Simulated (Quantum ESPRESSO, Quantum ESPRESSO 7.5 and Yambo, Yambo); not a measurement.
# SnS2 (1T monolayer): G0W0 with and without spin-orbit coupling

Aim: spinor G0W0 for SnS2 (1T monolayer) beside the scalar-relativistic result.

Main program and level: Quantum ESPRESSO 7.5 and Yambo 5.3.0; PBE and many-body steps on it, plane waves.

### Step 1. The starting structure

The cell holds 3 atoms: 1 Sn and 2 S. Its edges and angles: a = 3.705 Å, b = 3.705 Å, c = 15.000 Å, α = 90.0°, β = 90.0°, γ = 120.0°. Vacuum lies along c.

The structure was relaxed with PBE. The runs that relaxed it are not among those shown.

### Step 2. Empty states on the mesh, 6×6×1 mesh, 109 bands

This step: Quantum ESPRESSO 7.5; DFT, PBE, plane waves, norm-conserving pseudopotentials.

The sums over transitions need many empty states on a uniform mesh; this step solves for them.

Input file pw.in:

```
&control
  calculation = 'nscf'
  prefix = 'x'
  outdir = 'o'
  pseudo_dir = 'pseudo'
/
&system
  ibrav = 0
  nat = 3
  ntyp = 2
  ecutwfc = 64.0
  nbnd = 109
  force_symmorphic = .true.
/
&electrons
  conv_thr = 1e-9
  electron_maxstep = 80
  diago_full_acc = .true.
  diago_thr_init = 5e-6
/
ATOMIC_SPECIES
  Sn 118.71 Sn.upf
  S 32.06 S.upf
CELL_PARAMETERS angstrom
  3.7050159767 -0.0000000002 0.0000000000
  -1.8525079882 3.2086379573 0.0000000000
  0.0000000000 0.0000000000 15.0000000000
ATOMIC_POSITIONS crystal
  Sn 0.0000000000 0.0000000000 0.5000000000
  S 0.3333333333 0.6666666667 0.5986845022
  S 0.6666666667 0.3333333333 0.4013154978
K_POINTS automatic
  6 6 1 0 0 0
```

The run is started by

```
> OMP_NUM_THREADS=1 mpirun -n 4 pw.x -nk 4 -in pw.in > pw.out
```

The program printed:

```text
Program PWSCF v.7.5 starts

     This program is part of the open-source Quantum ESPRESSO suite
     for quantum simulation of materials; please cite
         "P. Giannozzi et al., J. Phys.:Condens. Matter 21 395502 (2009);
         "P. Giannozzi et al., J. Phys.:Condens. Matter 29 465901 (2017);
         "P. Giannozzi et al., J. Chem. Phys. 152 154105 (2020);
     in publications or presentations arising from this work. More details at

     Atomic positions and unit cell read from directory:
     o/x.save/

     Message from routine setup:
[...]
k = 0.0000 0.3849 0.0000 ( 10378 PWs)   bands (ev):

[...]
32.0134  32.3645  33.0092  33.3320  33.4810  33.5442  33.5729  34.0510
    34.1913  34.4612  34.8216  35.1462  35.4695  35.5356  35.8165  36.0493
    36.3735  36.6427  36.7302  36.9176  37.1075

          k =-0.0000-0.5774 0.0000 ( 10420 PWs)   bands (ev):

     [... further k-points ...]

     highest occupied, lowest unoccupied level (ev):    -1.7653   -0.2100

     XML data file, pseudopotentials, collected wavefunctions

=------------------------------------------------------------------------------=
   JOB DONE.
=------------------------------------------------------------------------------=
```

It took 24 s on 4 MPI ranks of Arm Neoverse V1, shared host; peak memory 0.66 GiB; 94 s of CPU time.

Numbers from this step:

* gap: 1.555 eV
* k of the valence top: 0, 0.1667, 0
* k of the conduction bottom: 0, -0.5, 0
* least direct gap: 1.792 eV
* k points computed: 7
* lowest point of the top converged band, above the valence top: 38.68 eV

On this mesh the gap is 1.555 eV.

The density comes from a self-consistent run that is not shown.

### Step 3. Conversion and set-up

This step: Yambo 5.3.0; conversion and set-up on PBE, plane waves, norm-conserving pseudopotentials.

The states are converted to the many-body program's format and the q mesh is built.

The run is started by

```
> (cd o/x.save; p2y > p2y.log; mv SAVE ../..); yambo > setup.log
```

The program printed:

```text
 Yambo, version 5.3.0

 [02] CORE Variables Setup
 =========================

  [02.01] Unit cells
  ==================

  Cell kind             :  HCP
  Atoms in the cell     :  Sn  S
  number of Sn atoms    :  1
  number of S  atoms    :  2

  List of atomic masses
  Mass of Sn    :  118.7100
  Mass of S     :  32.06000

  List of atomic coordinates    : [cc]
  Sn1       :   0.00000   0.00000  14.17295  order 1
  S1       : -0.16110E-09   4.0423       16.970      order 2
  S2       :   3.50073   2.02115  11.37565  order 3

[...]
BZ  Q-points                                      :   36

 K/Q-points units:
 rlu = crystal or reduced units; cc = cartesian coordinates; iku = interal k-units

 Q [1]          [rlu]:  0.000000  0.000000  0.000000
 Q [2]          [rlu]: -0.21031E-16  0.16667       0.0000
 Q [3]          [rlu]: -0.42063E-16  0.33333       0.0000
 Q [4]          [rlu]:  0.63094E-16 -0.50000       0.0000
 Q [5]          [rlu]:  0.166667  0.166667  0.000000
 Q [6]          [rlu]:  0.166667  0.333333  0.000000
 Q [7]          [rlu]:  0.333333  0.333333  0.000000

  [03.01] X indexes
  =================

   [03.01.01] Sigma indexes
   ========================

 [06] Game Over & Game summary
```

### Step 4. Scalar-relativistic

G0W0 replaces the xc potential by the self-energy, built once from these orbitals. Only a window of levels is corrected, while the sums run over the empty bands that the input names.

This step: G0W0 on PBE, plane waves, norm-conserving pseudopotentials.

Input file gw1.in:

```
HF_and_locXC
gw0
dyson
ppa
em1d
rim_cut
rim_w
RandQpts= 3000000
RandGvec= 100 RL
CUTGeo= "slab z"
RandGvecW= 9 RL
EXXRLvcs= 64 Ry
VXCRLvcs= 256 Ry
Chimod= "HARTREE"
% BndsRnXp
 1 | 109 |
%
NGsBlkXp= 9.5 Ry
% LongDrXp
 1 | 1 | 0 |
%
% GbndRnge
 1 | 109 |
%
DysSolver= "n"
ExtendOut
PPAPntXp= 27.21138 eV
% QPkrange
 2 | 2 | 12 | 15 |
 4 | 4 | 12 | 15 |
 1 | 1 | 12 | 15 |
%
```

The run is started by

```
> OMP_NUM_THREADS=1 mpirun -n 4 yambo -F gw1.in -J gw1 -C gw1 > gw1.log
```

The program printed:

```text
 Yambo, version 5.3.0

 [02] CORE Variables Setup
 =========================

  [... cell, symmetries and grids as in the set-up ...]

  [02.05] Energies & Occupations
  ==============================

  [X] === General ===
  [X] Electronic Temperature                        :  0.000000  0.000000 [eV K]
  [X] Bosonic    Temperature                        :  0.000000  0.000000 [eV K]
  [X] Finite Temperature mode                       : no
  [X] El. density                                   :  0.14580E+24 [cm-3]
  [X] Fermi Level                                   : -1.765328 [eV]

  [X] === Gaps and Widths ===
  [X] Conduction Band Min                           :  1.555296 [eV]
  [X] Valence Band Max                              :  0.000000 [eV]
  [X] Filled Bands                                  :  13
  [X] Empty Bands                                   :   14  109
  [X] Direct Gap                                    :  1.791881 [eV]
  [X] Direct Gap localized at k                     :   4
  [X] Indirect Gap                                  :  1.555296 [eV]
  [X] Indirect Gap between kpts                     :   2   4
  [X] Last valence band width                       :  0.561654 [eV]
  [X] 1st conduction band width                     :  1.274580 [eV]

 [03] Transferred momenta grid and indexing
 ==========================================

 IBZ Q-points                                      :   7
 BZ  Q-points                                      :   36

 K/Q-points units:
 rlu = crystal or reduced units; cc = cartesian coordinates; iku = interal k-units

 Q [1]          [rlu]:  0.000000  0.000000  0.000000
 Q [2]          [rlu]: -0.21031E-16  0.16667       0.0000
 Q [3]          [rlu]: -0.42063E-16  0.33333       0.0000
 Q [4]          [rlu]:  0.63094E-16 -0.50000       0.0000
 Q [5]          [rlu]:  0.166667  0.166667  0.000000
 Q [6]          [rlu]:  0.166667  0.333333  0.000000
 Q [7]          [rlu]:  0.333333  0.333333  0.000000

 [04] Coloumb potential Random Integration (RIM)
 ===============================================

 Performing RIM of v_slab

  [04.01] RIM initialization
  ==========================

  * Diagonal components only detected *

  8 x (sBL volume)        :  0.045807 [a.u.]
  sBZ random points       :  3000000
  Points outside the sBZ  :  24000829
  RL volume               :  0.206130 [a.u.]
  Integrated volume       :  0.206123 [a.u.]

  [04.02] RIM integrals
  =====================

  Gamma point sphere radius             :  0.040552 [a.u.]
  Points outside the sphere             :  2398884
  [Int_sBZ(q=0) 1/q^2]*(Vol_sBZ)^(-1/3) =:  7.515208
                                 should be <:  7.795600

  Summary of Coulomb integrals for non-metallic bands |Q|[au] RIM/Bare

  Q [1] 0.100000E-4 0.964032 * Q [2] 0.172707 1.010411
  Q [5] 0.299137 1.028083 * Q [3] 0.345413 1.025717
  Q [6] 0.456939 1.018228 * Q [4] 0.518120 1.014889
  Q [7] 0.598273 1.011400
  Non-periodic chartesian directions : none
  Optical renormalization            :  28.34589 [au]
  Polarizability dimension           : length

 [05] Coloumb potential CutOffslab
 =================================

 Cut directionsZ
 Slab Cutoff:Z
 Symmetry test passed : yes

 [06] Dipoles
 ============

  [06.01] Setup: observables and procedures
  =========================================

  [WARNING] [x,Vnl] slows the Dipoles computation. To neglect it rename the ns.kb_pp file

 [07] Dynamic Dielectric Matrix (PPA)
 ====================================

 [WR./gw1//ndb.pp]---------------------------------------------------------------
  Brillouin Zone Q/K grids (IBZ/BZ)                :    7   36    7   36
  RL vectors                                       :  12797 [WF]
  Coulomb cutoff potential                         : slab z
  Electronic Temperature                           :  0.000000 [K]
  Bosonic    Temperature                           :  0.000000 [K]
  PPA    diel. fun.  energies                      : Perdew, Burke & Ernzerhof(X)+Perdew, Burke & Ernzerhof(C)
[...]
Field direction                                  :  0.707107E-5  0.707107E-5   0.00000
  BZ energy Double Grid                            : no
  BZ energy DbGd points                            : 0
  BZ Q point size factor                           : -1.000000
  X Optical Averaged directions                    : none

 [08] Local Exchange-Correlation + Non-Local Fock
 ================================================

 [VXC] Plane waves :   83179
 [EXS] Plane waves :  10399

 QP @ state[ 1 ] K range:  1  2
 QP @ state[ 1 ] b range:  12  15
 QP @ state[ 2 ] K range:   4   4
 QP @ state[ 2 ] b range:  12  15

 [xc] Functional : Perdew, Burke & Ernzerhof(X)+Perdew, Burke & Ernzerhof(C)
 [xc] LIBXC used to calculate xc functional
  PP Number of Atomic Species                      :  2
  NLCC RL compoments                               :   83179
  PP Number of Atomic Species                      :  2
  NLCC RL compoments                               :   83179

 [xc] E_xc :  -12.74476 [Ha]
      E_xc :  -25.48952 [Ry]

  Local XC kind (lXC) : Perdew, Burke & Ernzerhof(X)+Perdew, Burke & Ernzerhof(C)
  Non-Local XC kind (nlXC) : Hartree-Fock

  Corrections @ K [1] :  [eV]
 <12|nlXC|12> = -15.72379  0.39738E-17 <12|lXC|12> = -13.41674  0.18882E-15
 <13|nlXC|13> = -15.72379  0.48302E-17 <13|lXC|13> = -13.41674 -0.59005E-17
 <14|nlXC|14> = -9.005564  0.14214E-17 <14|lXC|14> = -12.30816  0.18882E-15
 <15|nlXC|15> = -6.773494  0.21487E-17 <15|lXC|15> = -10.52249 -0.30125E-30

  Corrections @ K [2] :  [eV]
 <12|nlXC|12> = -15.62689 -0.10111E-16 <12|lXC|12> = -12.33538 -0.47204E-16
 <13|nlXC|13> = -15.77385 -0.38961E-17 <13|lXC|13> = -13.39550  0.61956E-16
[...]
Corrections @ K [4] :  [eV]
[...]
<13|nlXC|13> = -15.71428  0.78425E-18 <13|lXC|13> = -13.21024 -0.14161E-15
 <14|nlXC|14> = -8.752733  0.15340E-17 <14|lXC|14> = -11.98997 -0.23602E-16
 <15|nlXC|15> = -6.437175 -0.16072E-17 <15|lXC|15> = -10.43920 -0.59005E-17

 [09] Dyson equation: Newton solver
 ==================================

  [09.01] RIM-W interpolation
  ===========================

  [WARNING] RIM-W works only for 2D semiconductors with slab cutoff
  Found compatible q grid: 2D
  q_min[ 1 ]:  0.16667      0.18708E-11   0.0000     [rlu]
   0.166667  0.083333  0.000000 [iku]
  q_min[ 2 ]:  0.21031E-16  0.16667       0.0000     [rlu]
   0.10389E-10  0.16667       0.0000     [iku]
  G-vectors :   9
  G-vectors loaded:   63
  Number of interpolated frequencies:  2

  Evaluating coefficients q = 0
  Evaluating coefficients q = 0

  [09.02] RIM-W integrals
  =======================

  8 x (sBL volume)        :  0.045807 [a.u.]
  sBZ random points       :  3000000
  Points outside the sBZ  :  24000829
  RL volume               :  0.206130 [a.u.]
  Integrated volume       :  0.206123 [a.u.]

  [09.03] RIM integrals
  =====================

  Comparison between head Wc = W - v averages: < Wc > [au] RIM-W/RIM

   < -Wc [Q = 1] > 0.287912E-1 0.271234E-4 * < -Wc [Q = 2] > 0.005050 0.004873
   < -Wc [Q = 3] > 0.960438E-3 0.942746E-3 * < -Wc [Q = 4] > 0.332119E-3 0.328484E-3
   < -Wc [Q = 5] > 0.001389 0.001360 * < -Wc [Q = 6] > 0.470863E-3 0.466112E-3
   < -Wc [Q = 7] > 0.229406E-3 0.228219E-3

  Comparison between head Wc = W - v averages: < Wc > [au] RIM-W/RIM

   < -Wc [G = 1,G`=0] > 0.287912E-1 0.271234E-4 * < -Wc [G = 2,G`=0] >-0.001886 0.000000
   < -Wc [G = 3,G`=0] >-0.001886 0.000000 * < -Wc [G = 4,G`=0] > 0.749702E-5  0.00000
   < -Wc [G = 5,G`=0] > 0.748016E-5  0.00000 * < -Wc [G = 6,G`=0] > 0.135992E-3  0.00000
   < -Wc [G = 7,G`=0] > 0.136010E-3  0.00000 * < -Wc [G = 8,G`=0] >-0.290692E-4  0.00000
   < -Wc [G = 9,G`=0] >-0.290705E-4  0.00000

 [10] G0W0 (W PPA)
 =================

 [  GW  ] Bands range     :    1  109
 [GW/PPA] G damping       :  0.100000 [eV]

 QP @ state[ 1 ] K range:  1  2
 QP @ state[ 1 ] b range:  12  15
 QP @ state[ 2 ] K range:   4   4
 QP @ state[ 2 ] b range:  12  15

  Sc/G bands                                       :    1  109
  Sc/G damping                                     :  0.100000 ev
  Sc bands terminator                              : no
  Sx RL components                                 :  10399

  QP @ state[ 1 ] K range                          :  1  2
  QP @ state[ 1 ] b range                          :  12  15
  QP @ state[ 2 ] K range                          :   4   4
  QP @ state[ 2 ] b range                          :  12  15
  GF energies kind                                 : Perdew, Burke & Ernzerhof(X)+Perdew, Burke & Ernzerhof(C)
  GF WF`s kind                                     : Perdew, Burke & Ernzerhof(X)+Perdew, Burke & Ernzerhof(C)
  Xs energies kind                                 : Perdew, Burke & Ernzerhof(X)+Perdew, Burke & Ernzerhof(C)
  Xs WF`s kind                                     : Perdew, Burke & Ernzerhof(X)+Perdew, Burke & Ernzerhof(C)

 [14] Game Over & Game summary
```

Numbers from this step:

| Item | Value |
| --- | --- |
| G0W0 gap on the points computed | 2.866 eV |
| starting gap on the mesh | 1.555 eV |
| k of the valence top | 0, 0.1667, 0 |
| k of the conduction bottom | 0, -0.5, 0 |
| least direct G0W0 gap on the computed points | 3.129 eV |
| Z at the valence top | 0.7547 |
| Z at the conduction bottom | 0.7812 |

The gap on the mesh goes from 1.56 eV to 2.87 eV, a correction of +1.31 eV.

### Step 5. Empty states on the mesh, 6×6×1 mesh, 218 bands

This step: Quantum ESPRESSO 7.5; DFT, PBE with spin-orbit coupling, plane waves, norm-conserving pseudopotentials.

pw.in: that of step 2 with these lines changed.

```diff
@@ -11,4 +11,6 @@
   ecutwfc = 64.0
-  nbnd = 109
+  nbnd = 218
   force_symmorphic = .true.
+  noncolin = .true.
+  lspinorb = .true.
 /
```

The run is started by

```
> OMP_NUM_THREADS=1 mpirun -n 4 pw.x -nk 4 -in pw.in > pw.out
```

The program printed:

```text
[banner, memory and clock lines left out]
Program PWSCF v.7.5 starts

     Atomic positions and unit cell read from directory:
     o/x.save/

     Message from routine setup:
     using ibrav=0 with symmetry is DISCOURAGED, use correct ibrav instead

     G-vector sticks info

     bravais-lattice index     =            0
     lattice parameter (alat)  =       7.0015  a.u.
     unit-cell volume          =    1203.3686 (a.u.)^3
     number of atoms/cell      =            3
     number of atomic types    =            2
     number of electrons       =        26.00
[...]
k = 0.0000 0.1925 0.0000 ( 10387 PWs)   bands (ev):

[...]
[... 16 further rows ...]
[...]
38.3461  38.3462

          k = 0.0000 0.3849 0.0000 ( 10378 PWs)   bands (ev):

[...]
15.8579  15.8579  15.9232  15.9232  16.2583  16.2583  16.3739  16.3739
     [... 16 further rows ...]
    36.3746  36.3746  36.6364  36.6364  36.7338  36.7338  36.9197  36.9197
    37.1084  37.1085

          k =-0.0000-0.5774 0.0000 ( 10420 PWs)   bands (ev):

     [... further k-points ...]

     highest occupied, lowest unoccupied level (ev):    -1.7617   -0.2020

     XML data file, pseudopotentials, collected wavefunctions
```

It took 2.3 min on 4 MPI ranks; peak memory 1.8 GiB; 9.3 min of CPU time.

Numbers from this step:

| Property | Result |
| --- | --- |
| gap | 1.560 eV |
| k of the valence top | 0, 0.1667, 0 |
| k of the conduction bottom | 0, -0.5, 0 |
| least direct gap | 1.795 eV |
| k points computed | 7 |
| lowest point of the top converged band, above the valence top | 38.68 eV |

On this mesh the gap is 1.560 eV.

The density comes from a self-consistent run that is not shown, made with spin-orbit coupling and fully relativistic files.

[end of part 1 of 2]

[Paths, hosts, dates, memory and timing lines, banners, echoed tables and standing remarks are left out of the program output.]

[Logs are printed without paths, hosts, clocks, repeated set-up lines and the standing remarks that a program may print on its own settings, such as how far it seeks lower states.]

[Runs of the session that timed out or met a known fault of the program may be left out.]

[Hosts, paths, dates, database ids (printed as entryN), source tags and the programs' standing remarks are cut or masked in the printed files.]
